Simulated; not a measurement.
# The 1T-SnS2 monolayer under a gate

Wanted: Fermi level and gate voltage of the 1T-SnS2 monolayer as it is charged.

Calculated with an electronic-structure code; plane-wave DFT, PBE-D3(BJ), built-in PAW.

## 1. Set-up

The cell holds 3 atoms: 2 S and 1 Sn. Cell: a = 3.700 Å, b = 3.700 Å, c = 34.615 Å, α = 90.0°, β = 90.0°, γ = 120.0°. Vacuum lies along c.

## 2. Relaxation

The starting cell is a guess, so the in-plane lattice and the atoms are relaxed first, with the slab cut off from its images along the normal.

input.yaml reads:

```yaml
crystal:
  lattice:
    - [3.7, 0.0, 0.0]
    - [-1.85, 3.204293994, 0.0]
    - [0.0, 0.0, 34.6151668408]
  atoms:
    - { symbol: S, position: [0.6666666667, 0.3333333333, 0.4737807585] }
    - { symbol: Sn, position: [0.0, 0.0, 0.5] }
    - { symbol: S, position: [0.3333333333, 0.6666666667, 0.5262192415] }
  periodic: [true, true, false]
kpoints:
  mp_grid: { grid: [12, 12, 1] }
hamiltonian:
  xc: pbe
  dispersion: d3bj
scf:
  occupations: { method: fermi_dirac, width: 0.05 }
  convergence: { dr2_threshold: 1.0e-09 }
relax:
  f_tol: 0.004
  max_steps: 90
  cell: {}
output:
  write_potential: true
  write_density: true
  volumetric_format: npy
```

Command:

```bash
> dft run input.yaml --threads 4 --pin off --max-ram 8192MiB --backend cpu --events-out ev --progress --plain --runs-dir out
```

Numbers of over 12 decimals in the logs are rounded to 6 here.

The program printed:

```text
Warning: relax.cell: scf.convergence.dr2_threshold = 1e-9 eV is looser than the 2.1490253459e-10 eV advised for a relaxation that steers and ends on the stress (1e-10 eV for each atom of the cell: 3, times the square of relax.cell.stress_2d_tol = 0.05 N/m over 11.8 Å (the atoms' height at the walk's start and 5 Å past either face), 4.232e-2 GPa, over a crystal's default 0.05). What an SCF threshold leaves in a stress goes as its square root, and in the free energy as the threshold itself, and one threshold admits the most on a small cell: [figures from the program's tests cut] Set scf.convergence.dr2_threshold to 2.1490253459e-10 eV or tighter. [rest of the remark cut]
Engine: dft, x86_64-unknown-linux-gnu
Pseudopotentials: kind: paw
Pseudopotential: S, paw, valence charge 6, recommended cutoff 420 eV (normal), S.paw
Pseudopotential: Sn, paw, valence charge 14, recommended cutoff 420 eV (normal), Sn.paw
Functional definition: PBE
  parameter kappa = 0.804
  parameter beta = 0.066725
  exchange = pbe_x(kappa = kappa, mu = beta*pi^2/3)
  correlation = pbe_c(beta = beta)
Crystal: 3 atoms, lattice volume = 410.394 Å³
Basis set: ecut = 420 eV, 8011 PW (Γ), exchange–correlation on 50×50×480 points (8 copies of the dense FFT grid, shifted against one another)
Bands: 17, of which v1, the nominal top of the filled ones, is band 13 counted from 1 (12 counted from 0)
Symmetry: 12 space group operations
Space group: P-3m1 (ITA 164), of the structure as read, at distance tolerance 7.4e-5 Å
k-points: 19 of 144
Non-local potential: S, projectors of the file, l = 0: 2, l = 1: 2, l = 2: 2
Non-local potential: Sn, projectors of the file, l = 0: 2, l = 1: 2, l = 2: 2, l = 3: 2
PAW form: soft (Blöchl's): semilocal exchange-correlation on the pseudo side does not see the compensation charge
PAW one-centre angular grid: S, 110 points (default); XC on 64 Gauss nodes
PAW one-centre angular grid: Sn, 590 points (default); XC on 64 Gauss nodes
Initial density: superposition of atomic densities (neutral atoms: chi_scale 0, normalization atom), corrected by the library's trained network
Initial wavefunctions: pseudopotential atomic-orbital guess
Functional: x = pbe(κ = 0.804, μ = 0.219515), c = pbe(β = 0.066725)
SCF iter   1: F=—  HF=-7826.616416 eV  |F-HF|=—  |Δ(HF+E_count)|=         —  Δρ=1.85e-3  dr2=1.98e-2  ethr=1.77e-3  ⟨swp⟩=16.5  Hψ=3668  notcnv=0
preconditioner: auto → Resta (q_TF=auto, 1.723 Å⁻¹)  ε∞=1.3  [insulator: Δε(μ)=1.723 eV  Ē_g=17.018 eV  σ=0.050 eV  W_gap=1.00  n_scr=18 (ndim 8)  ℏωp=9.3 eV  f_vac=0.825  D(μ)=0.00/eV (n_scr^D=0)  ε∞_Penn≈1.3  vacuum switching on, ρ_ref=2.1e-2 e/Å³]
SCF iter   2: F=—  HF=-7826.608896 eV  |F-HF|=—  |Δ(HF+E_count)|=   7.52e-3  Δρ=6.13e-4  dr2=1.10e-3  ethr=7.63e-5  ⟨swp⟩=4.0  Hψ=1016  notcnv=0
SCF iter   3: F=—  HF=-7826.608820 eV  |F-HF|=—  |Δ(HF+E_count)|=   7.58e-5  Δρ=2.66e-4  dr2=1.81e-4  ethr=4.25e-6  ⟨swp⟩=3.6  Hψ=750  notcnv=0
SCF iter   4: F=—  HF=-7826.609102 eV  |F-HF|=—  |Δ(HF+E_count)|=   2.82e-4  Δρ=3.49e-5  dr2=4.52e-6  ethr=6.96e-7  ⟨swp⟩=3.7  Hψ=690  notcnv=0
SCF iter   5: F=—  HF=-7826.609112 eV  |F-HF|=—  |Δ(HF+E_count)|=   9.34e-6  Δρ=8.23e-6  dr2=2.49e-7  ethr=1.74e-8  ⟨swp⟩=3.6  Hψ=793  notcnv=0
SCF iter   6: F=—  HF=-7826.609137 eV  |F-HF|=—  |Δ(HF+E_count)|=   2.51e-5  Δρ=2.36e-6  dr2=1.15e-8  ethr=9.57e-10  ⟨swp⟩=3.4  Hψ=647  notcnv=0
SCF iter   7: F=-7826.609137 eV  HF=-7826.609137 eV  |F-HF|=1.82e-12  |Δ(HF+E_count)|=   1.18e-8  Δρ=3.80e-7  dr2=7.21e-10  ethr=3.85e-12  ⟨swp⟩=14.4  Hψ=3053  notcnv=0
SCF 1 converged in 7 iterations: F = -7826.609137 eV  dr2 = 7.21e-10
  greatest PAW one-centre occupation: 0.994 electrons in one spin orbital (limit 2), on the Sn atom at site 1 (counted from 0), in its partial waves of l = 2
relax step   1: F+E_penalty+E_count = -7826.60913682 eV  Δ(F+E_penalty+E_count) = +0.000e0 eV  max|allowed force component| = 6.160e0 eV/Å  Δτ_max = 0.0000 Å  P = +24.793 N/m  Ω = 410.394 Å³  fix = [c, alpha, beta]  reactions: c +0.000 N/m  (7 SCF iters, accepted)
Crystal: 3 atoms, lattice volume = 419.090 Å³
Basis set: ecut = 420 eV, 8251 PW (Γ), exchange–correlation on 50×50×480 points (8 copies of the dense FFT grid, shifted against one another)
Initial density: handed on by an earlier stage of this run
Initial wavefunctions: those handed on with the density
iter 1 solved again at ethr=6.40e-4 eV; its pass at ethr=3.10e-3 eV (dr2=1.66e-1 eV) is discarded
SCF iter   1: F=—  HF=-7828.835390 eV  |F-HF|=—  |Δ(HF+E_count)|=         —  Δρ=4.94e-3  dr2=1.64e-1  ethr=6.40e-4  ⟨swp⟩=1.9  Hψ=3188  notcnv=0
preconditioner: auto → Resta (q_TF=auto, 1.717 Å⁻¹)  ε∞=1.3  [insulator: Δε(μ)=1.914 eV  Ē_g=16.539 eV  σ=0.050 eV  W_gap=1.00  n_scr=18 (ndim 8)  ℏωp=9.2 eV  f_vac=0.819  D(μ)=0.00/eV (n_scr^D=0)  ε∞_Penn≈1.3  vacuum switching on, ρ_ref=2.0e-2 e/Å³]
SCF iter   2: F=—  HF=-7828.795929 eV  |F-HF|=—  |Δ(HF+E_count)|=   3.95e-2  Δρ=2.16e-3  dr2=1.24e-2  ethr=6.32e-4  ⟨swp⟩=4.1  Hψ=682  notcnv=0
SCF iter   3: F=—  HF=-7828.794458 eV  |F-HF|=—  |Δ(HF+E_count)|=   1.47e-3  Δρ=1.17e-3  dr2=2.30e-3  ethr=4.76e-5  ⟨swp⟩=2.7  Hψ=614  notcnv=0
SCF iter   4: F=—  HF=-7828.794583 eV  |F-HF|=—  |Δ(HF+E_count)|=   1.26e-4  Δρ=2.40e-4  dr2=1.58e-4  ethr=8.86e-6  ⟨swp⟩=2.3  Hψ=493  notcnv=0
SCF iter   5: F=—  HF=-7828.794576 eV  |F-HF|=—  |Δ(HF+E_count)|=   7.85e-6  Δρ=5.16e-5  dr2=9.83e-6  ethr=6.09e-7  ⟨swp⟩=3.5  Hψ=660  notcnv=0
SCF iter   6: F=—  HF=-7828.794525 eV  |F-HF|=—  |Δ(HF+E_count)|=   5.04e-5  Δρ=2.62e-5  dr2=3.67e-6  ethr=3.78e-8  ⟨swp⟩=3.2  Hψ=706  notcnv=0
SCF iter   7: F=—  HF=-7828.794523 eV  |F-HF|=—  |Δ(HF+E_count)|=   1.74e-6  Δρ=7.12e-6  dr2=2.39e-7  ethr=1.41e-8  ⟨swp⟩=2.8  Hψ=714  notcnv=0
SCF iter   8: F=—  HF=-7828.794547 eV  |F-HF|=—  |Δ(HF+E_count)|=   2.35e-5  Δρ=1.33e-6  dr2=6.40e-9  ethr=9.18e-10  ⟨swp⟩=3.3  Hψ=727  notcnv=0
SCF iter   9: F=-7828.794547 eV  HF=-7828.794547 eV  |F-HF|=8.37e-11  |Δ(HF+E_count)|=   3.73e-9  Δρ=1.53e-7  dr2=1.49e-10  ethr=3.85e-12  ⟨swp⟩=13.6  Hψ=2974  notcnv=0
SCF 2 converged in 9 iterations: F = -7828.794547 eV  dr2 = 1.49e-10
relax step   2: F+E_penalty+E_count = -7828.79454685 eV  Δ(F+E_penalty+E_count) = -2.185e0 eV  max|allowed force component| = 3.769e0 eV/Å  Δτ_max = 0.1936 Å  P = +10.169 N/m  Ω = 419.090 Å³  energy of the carried Pulay correction = -8.673e-4 eV  fix = [c, alpha, beta]  reactions: c +0.000 N/m  (9 SCF iters, accepted)
Crystal: 3 atoms, lattice volume = 418.505 Å³
Basis set: ecut = 420 eV, 8215 PW (Γ), exchange–correlation on 50×50×480 points (8 copies of the dense FFT grid, shifted against one another)
iter 1 solved again at ethr=4.12e-4 eV; its pass at ethr=3.10e-3 eV (dr2=1.07e-1 eV) is discarded
SCF iter   1: F=—  HF=-7829.887754 eV  |F-HF|=—  |Δ(HF+E_count)|=         —  Δρ=4.43e-3  dr2=1.00e-1  ethr=4.12e-4  ⟨swp⟩=2.1  Hψ=3285  notcnv=0
preconditioner: auto → Resta (q_TF=auto, 1.717 Å⁻¹)  ε∞=1.3  [insulator: Δε(μ)=1.810 eV  Ē_g=16.260 eV  σ=0.050 eV  W_gap=1.00  n_scr=18 (ndim 8)  ℏωp=9.3 eV  f_vac=0.809  D(μ)=0.00/eV (n_scr^D=0)  ε∞_Penn≈1.3  vacuum switching on, ρ_ref=1.9e-2 e/Å³]
SCF iter   2: F=—  HF=-7829.865280 eV  |F-HF|=—  |Δ(HF+E_count)|=   2.25e-2  Δρ=2.05e-3  dr2=1.27e-2  ethr=3.85e-4  ⟨swp⟩=3.4  Hψ=642  notcnv=0
SCF iter   3: F=—  HF=-7829.863976 eV  |F-HF|=—  |Δ(HF+E_count)|=   1.30e-3  Δρ=1.00e-3  dr2=2.47e-3  ethr=4.89e-5  ⟨swp⟩=2.4  Hψ=589  notcnv=0
SCF iter   4: F=—  HF=-7829.863893 eV  |F-HF|=—  |Δ(HF+E_count)|=   8.22e-5  Δρ=1.53e-4  dr2=6.70e-5  ethr=9.52e-6  ⟨swp⟩=2.8  Hψ=582  notcnv=0
SCF iter   5: F=—  HF=-7829.863986 eV  |F-HF|=—  |Δ(HF+E_count)|=   9.25e-5  Δρ=3.58e-5  dr2=3.62e-6  ethr=2.58e-7  ⟨swp⟩=3.2  Hψ=677  notcnv=0
SCF iter   6: F=—  HF=-7829.863987 eV  |F-HF|=—  |Δ(HF+E_count)|=   1.57e-6  Δρ=6.57e-6  dr2=1.43e-7  ethr=1.39e-8  ⟨swp⟩=3.3  Hψ=683  notcnv=0
SCF iter   7: F=—  HF=-7829.864010 eV  |F-HF|=—  |Δ(HF+E_count)|=   2.31e-5  Δρ=1.60e-6  dr2=4.88e-9  ethr=5.49e-10  ⟨swp⟩=2.9  Hψ=675  notcnv=0
SCF iter   8: F=-7829.864010 eV  HF=-7829.864010 eV  |F-HF|=2.73e-10  |Δ(HF+E_count)|=   5.39e-9  Δρ=1.43e-7  dr2=7.90e-11  ethr=3.85e-12  ⟨swp⟩=12.7  Hψ=2730  notcnv=0
SCF 3 converged in 8 iterations: F = -7829.864010 eV  dr2 = 7.90e-11
  greatest PAW one-centre occupation: 0.993 electrons in one spin orbital (limit 2), on the Sn atom at site 1 (counted from 0), in its partial waves of l = 2
relax step   3: F+E_penalty+E_count = -7829.86401049 eV  Δ(F+E_penalty+E_count) = -1.069e0 eV  max|allowed force component| = 1.728e0 eV/Å  Δτ_max = 0.1946 Å  P = +2.339 N/m  Ω = 418.505 Å³  energy of the carried Pulay correction = -8.096e-4 eV  fix = [c, alpha, beta]  reactions: c +0.000 N/m  (8 SCF iters, accepted)
[...]
relax step   4: F+E_penalty+E_count = -7830.16216647 eV  Δ(F+E_penalty+E_count) = -2.982e-1 eV  max|allowed force component| = 1.748e-1 eV/Å  Δτ_max = 0.1984 Å  P = -0.725 N/m  Ω = 406.721 Å³  energy of the carried Pulay correction = +3.718e-4 eV  fix = [c, alpha, beta]  reactions: c -0.000 N/m  (9 SCF iters, accepted)
[...]
relax step   5: F+E_penalty+E_count = -7830.16601893 eV  Δ(F+E_penalty+E_count) = -3.852e-3 eV  max|allowed force component| = 2.515e-2 eV/Å  Δτ_max = 0.0123 Å  P = -0.332 N/m  Ω = 405.409 Å³  energy of the carried Pulay correction = +5.054e-4 eV  fix = [c, alpha, beta]  reactions: c -0.000 N/m  (7 SCF iters, accepted)
[...]
relax step   6: F+E_penalty+E_count = -7830.16690455 eV  Δ(F+E_penalty+E_count) = -8.856e-4 eV  max|allowed force component| = 8.079e-3 eV/Å  Δτ_max = 0.0001 Å  P = -0.062 N/m  Ω = 403.483 Å³  energy of the carried Pulay correction = +7.024e-4 eV  fix = [c, alpha, beta]  reactions: c -0.000 N/m  (6 SCF iters, accepted)
[...]
relax step   7: F+E_penalty+E_count = -7830.16702548 eV  Δ(F+E_penalty+E_count) = -1.209e-4 eV  max|allowed force component| = 1.357e-3 eV/Å  Δτ_max = 0.0019 Å  P = -0.005 N/m  Ω = 402.821 Å³  energy of the carried Pulay correction = +7.703e-4 eV  fix = [c, alpha, beta]  reactions: c -0.000 N/m  (6 SCF iters, accepted)
Initial wavefunctions: pseudopotential atomic-orbital guess (no wavefunctions were taken with the density)
iter 1 solved again at ethr=1.38e-6 eV; its pass at ethr=3.10e-3 eV (dr2=3.59e-4 eV) is discarded
SCF iter   1: F=—  HF=-7830.166694 eV  |F-HF|=—  |Δ(HF+E_count)|=         —  Δρ=7.20e-6  dr2=2.84e-8  ethr=1.38e-6  ⟨swp⟩=4.7  Hψ=4566  notcnv=0
eigensolver tolerance schedule: the retry pair's looser diagonalisation over-reported the residual by 12656.13 of it (diagonalisation noise at an unbounded share of the residual, at the tolerance the schedule requests for it); recorded, not acted on — ethr = c·dr2/N_el stays at c = 1.0e-1
preconditioner: auto → Resta (q_TF=auto, 1.728 Å⁻¹)  ε∞=1.3  [insulator: Δε(μ)=1.576 eV  Ē_g=15.962 eV  σ=0.050 eV  W_gap=1.00  n_scr=18 (ndim 8)  ℏωp=9.4 eV  f_vac=0.800  D(μ)=0.00/eV (n_scr^D=0)  ε∞_Penn≈1.3  vacuum switching on, ρ_ref=1.8e-2 e/Å³]
SCF iter   2: F=—  HF=-7830.166710 eV  |F-HF|=—  |Δ(HF+E_count)|=   1.57e-5  Δρ=3.78e-6  dr2=8.78e-9  ethr=1.09e-10  ⟨swp⟩=5.4  Hψ=1212  notcnv=0
SCF iter   3: F=—  HF=-7830.166710 eV  |F-HF|=—  |Δ(HF+E_count)|=   2.76e-8  Δρ=1.32e-6  dr2=6.25e-9  ethr=3.38e-11  ⟨swp⟩=2.6  Hψ=593  notcnv=0
SCF iter   4: F=-7830.166710 eV  HF=-7830.166710 eV  |F-HF|=6.37e-11  |Δ(HF+E_count)|=   2.30e-9  Δρ=4.27e-7  dr2=4.20e-10  ethr=3.85e-12  ⟨swp⟩=13.5  Hψ=3309  notcnv=0
SCF 8 converged in 4 iterations: F = -7830.166710 eV  dr2 = 4.20e-10
relax step   8: F+E_penalty+E_count = -7830.16670956 eV  Δ(F+E_penalty+E_count) = +3.159e-4 eV  max|allowed force component| = 1.145e-3 eV/Å  Δτ_max = 0.0000 Å  P = -0.038 N/m  Ω = 402.821 Å³  fix = [c, alpha, beta]  reactions: c -0.000 N/m  stress off target by 3.80e-2 N/m on what of the cell is left free  SCF on the basis re-selected at this cell (its energy is not comparable with the rows above)  (4 SCF iters)
basis re-selected at this cell: Δ(F+E_penalty+E_count) = +3.159e-4 eV, ΔP = -0.033 N/m vs the last step (what re-selecting the basis moved, of the pressure what is left beyond the Pulay correction that the steps carried, after the strain that the cell walked since its last selection, with what the two solves' SCF thresholds leave and, on support functions, any second-order correction that the steps lacked; it is no m [...]
SCF converged after 4 iterations
Free energy (F): -7830.166710 eV
Harris-Foulkes:  -7830.166710 eV  (|F-HF|=6.37e-11)
Internal energy: -7830.166710 eV  (E = F + TS)
E sigma→0 (E₀):  -7830.166710 eV
Entropy (-TS):   -0.000000 eV (-0.000 meV/atom)
Fermi energy:    -5.950949 eV
--- Per-component energies (eV) ---
  E_band       = -458.834825
  E_kinetic    = 399.920416
  E_local      = -39753.377578  (includes V_loc(G=0)·N_el)
  E_nonlocal   = 26.941831
  E_hartree    = 19755.469804
  E_xc         = -574.351740
  E_vxc        = -268.248072  (∫ρ·V_xc dr)
  E_paw        = -5343.277482  (= ΣΔE_a)
  E_vpaw       = -375.012265  (= ΣTr[D̂ρ^β])
  E_aug_tail   = 0.000003  (compensation charges beyond the density's cutoff)
  E_ewald      = 17659.203300
  E_disp       = -0.695263  (pairwise vdW)
  E_smearing   = -0.000000  (= −TS)
  E_closure    = 0.000000  (closes the sum)
  Σ components = -7830.166710   (vs F -7830.166710, Δ=0.00e0)
--- Forces (eV/Å), atoms counted from 1 ---
  atom   1  S     -0.00000000    -0.00000000     0.00114500
  atom   2  Sn     0.00000000     0.00000000     0.00000000
  atom   3  S      0.00000000     0.00000000    -0.00114500
  max |Σ_I F_I| component: 1.85e-17 eV/Å
--- 2D stress c σ (N/m, compression-positive) ---
       -0.038046      -0.000000      -0.000000
       -0.000000      -0.038046      -0.000000
       -0.000000      -0.000000      -0.000000
  P = ½ c Tr σ = -0.0380 N/m
--- Band table (eV; the first three rows and the last of 19) ---
  k-point 0: bands = [... 9 lower, -7.2350, -7.2350, -6.8581, -6.8581, -4.3387, -2.9092, -1.3063, -1.3063]
  k-point 1: bands = [... 9 lower, -7.5832, -7.4614, -7.1537, -6.7894, -4.0411, -2.5095, -1.4563, -1.1356]
  k-point 2: bands = [... 9 lower, -7.8805, -7.8345, -7.4956, -6.7720, -3.8193, -2.0736, -1.1095, -0.7321]
  k-point 18: bands = [... 9 lower, -10.2980, -9.8903, -7.4165, -7.4165, -4.1081, -0.6434, -0.6434, 0.7752]
  the weakly bound empty levels are not read free of the cell's end (no_gap_told)
--- Relaxed structure (7 steps of the walk, 7 accepted, 1 SCFs on fresh bases) ---
  F+E_penalty+E_count = -7830.16670956 eV   max|allowed force component| = 1.145e-3 eV/Å   (the final SCF, on the basis selected at the relaxed cell)
  cell:  # Å, volume = 402.8211 Å³
    - [3.665706, 0, 0]
    - [-1.832853, 3.174594, 0]
    - [0, 0, 34.6151668408]
  atoms:
    - { symbol: S, position: [0.666667, 0.333333, 0.457135] }
    - { symbol: Sn, position: [0, 0, 0.5] }
    - { symbol: S, position: [0.333333, 0.666667, 0.542865] }
```

Elapsed: 52 s, on 4 threads of Intel Xeon at 2.50GHz (Skylake/Cascade Lake), shared host; peak memory 0.74 GiB.

Step by step:

| step | energy less that of the first step (eV) | largest force component (eV/Å) | volume (Å³) |
| --- | --- | --- | --- |
| 1 | 0.0000 | 6.1597 | 410.39 |
| 2 | -2.1854 | 3.7687 | 419.09 |
| 3 | -3.2549 | 1.7285 | 418.51 |
| 4 | -3.5530 | 0.1748 | 406.72 |
| 5 | -3.5569 | 0.0252 | 405.41 |
| 6 | -3.5578 | 0.0081 | 403.48 |
| 7 | -3.5579 | 0.0014 | 402.82 |
| 8* | -3.5576 | 0.0011 | 402.82 |

Relaxation steps marked * repeat the geometry before them on a plane-wave basis chosen anew for their cell, so energy and pressure can jump there.

Forces are held to the 12 operations that the run works with; a distortion that breaks them can't arise in this run.

| cell as run | before | after | change |
| --- | --- | --- | --- |
| a (Å) | 3.700 | 3.666 | -0.9 % |
| b (Å) | 3.700 | 3.666 | -0.9 % |

The atoms that moved most (Å, along periodic axes as changes of fractional coordinates times the final cell, across vacuum about the mean position):

| atom | dx | dy | dz | length |
| --- | --- | --- | --- | --- |
| S1 | 0.000 | 0.000 | -0.576 | 0.576 |
| S3 | 0.000 | 0.000 | 0.576 | 0.576 |

Final coordinates:

```cif
data_structure
_symmetry_space_group_name_H-M 'P 1'
_symmetry_Int_Tables_number 1
_cell_length_a 3.6657
_cell_length_b 3.6657
_cell_length_c 34.6152
_cell_angle_alpha 90.000
_cell_angle_beta 90.000
_cell_angle_gamma 120.000
_cell_volume 402.82
loop_
_atom_site_label
_atom_site_type_symbol
_atom_site_fract_x
_atom_site_fract_y
_atom_site_fract_z
_atom_site_occupancy
S1 S 0.66667 0.33333 0.45713 1
Sn2 Sn 0.00000 0.00000 0.50000 1
S3 S 0.33333 0.66667 0.54287 1
```

The lattice constant a goes from 3.700 to 3.666 Å.

(Continued in part 2 of 3.)

[Logs are printed without paths, hosts, clocks, repeated set-up lines and the standing remarks that a program may print on its own settings, such as how far it seeks lower states.]

[Hosts, paths, dates, database ids (printed as entryN), source tags and the programs' standing remarks are cut or masked in the printed files.]

[Maps of the electrostatic potential energy from the program leave out the sawtooth potential of an applied field or a dipole correction, so their vacuum need not be flat; planar profiles and work functions include it.]
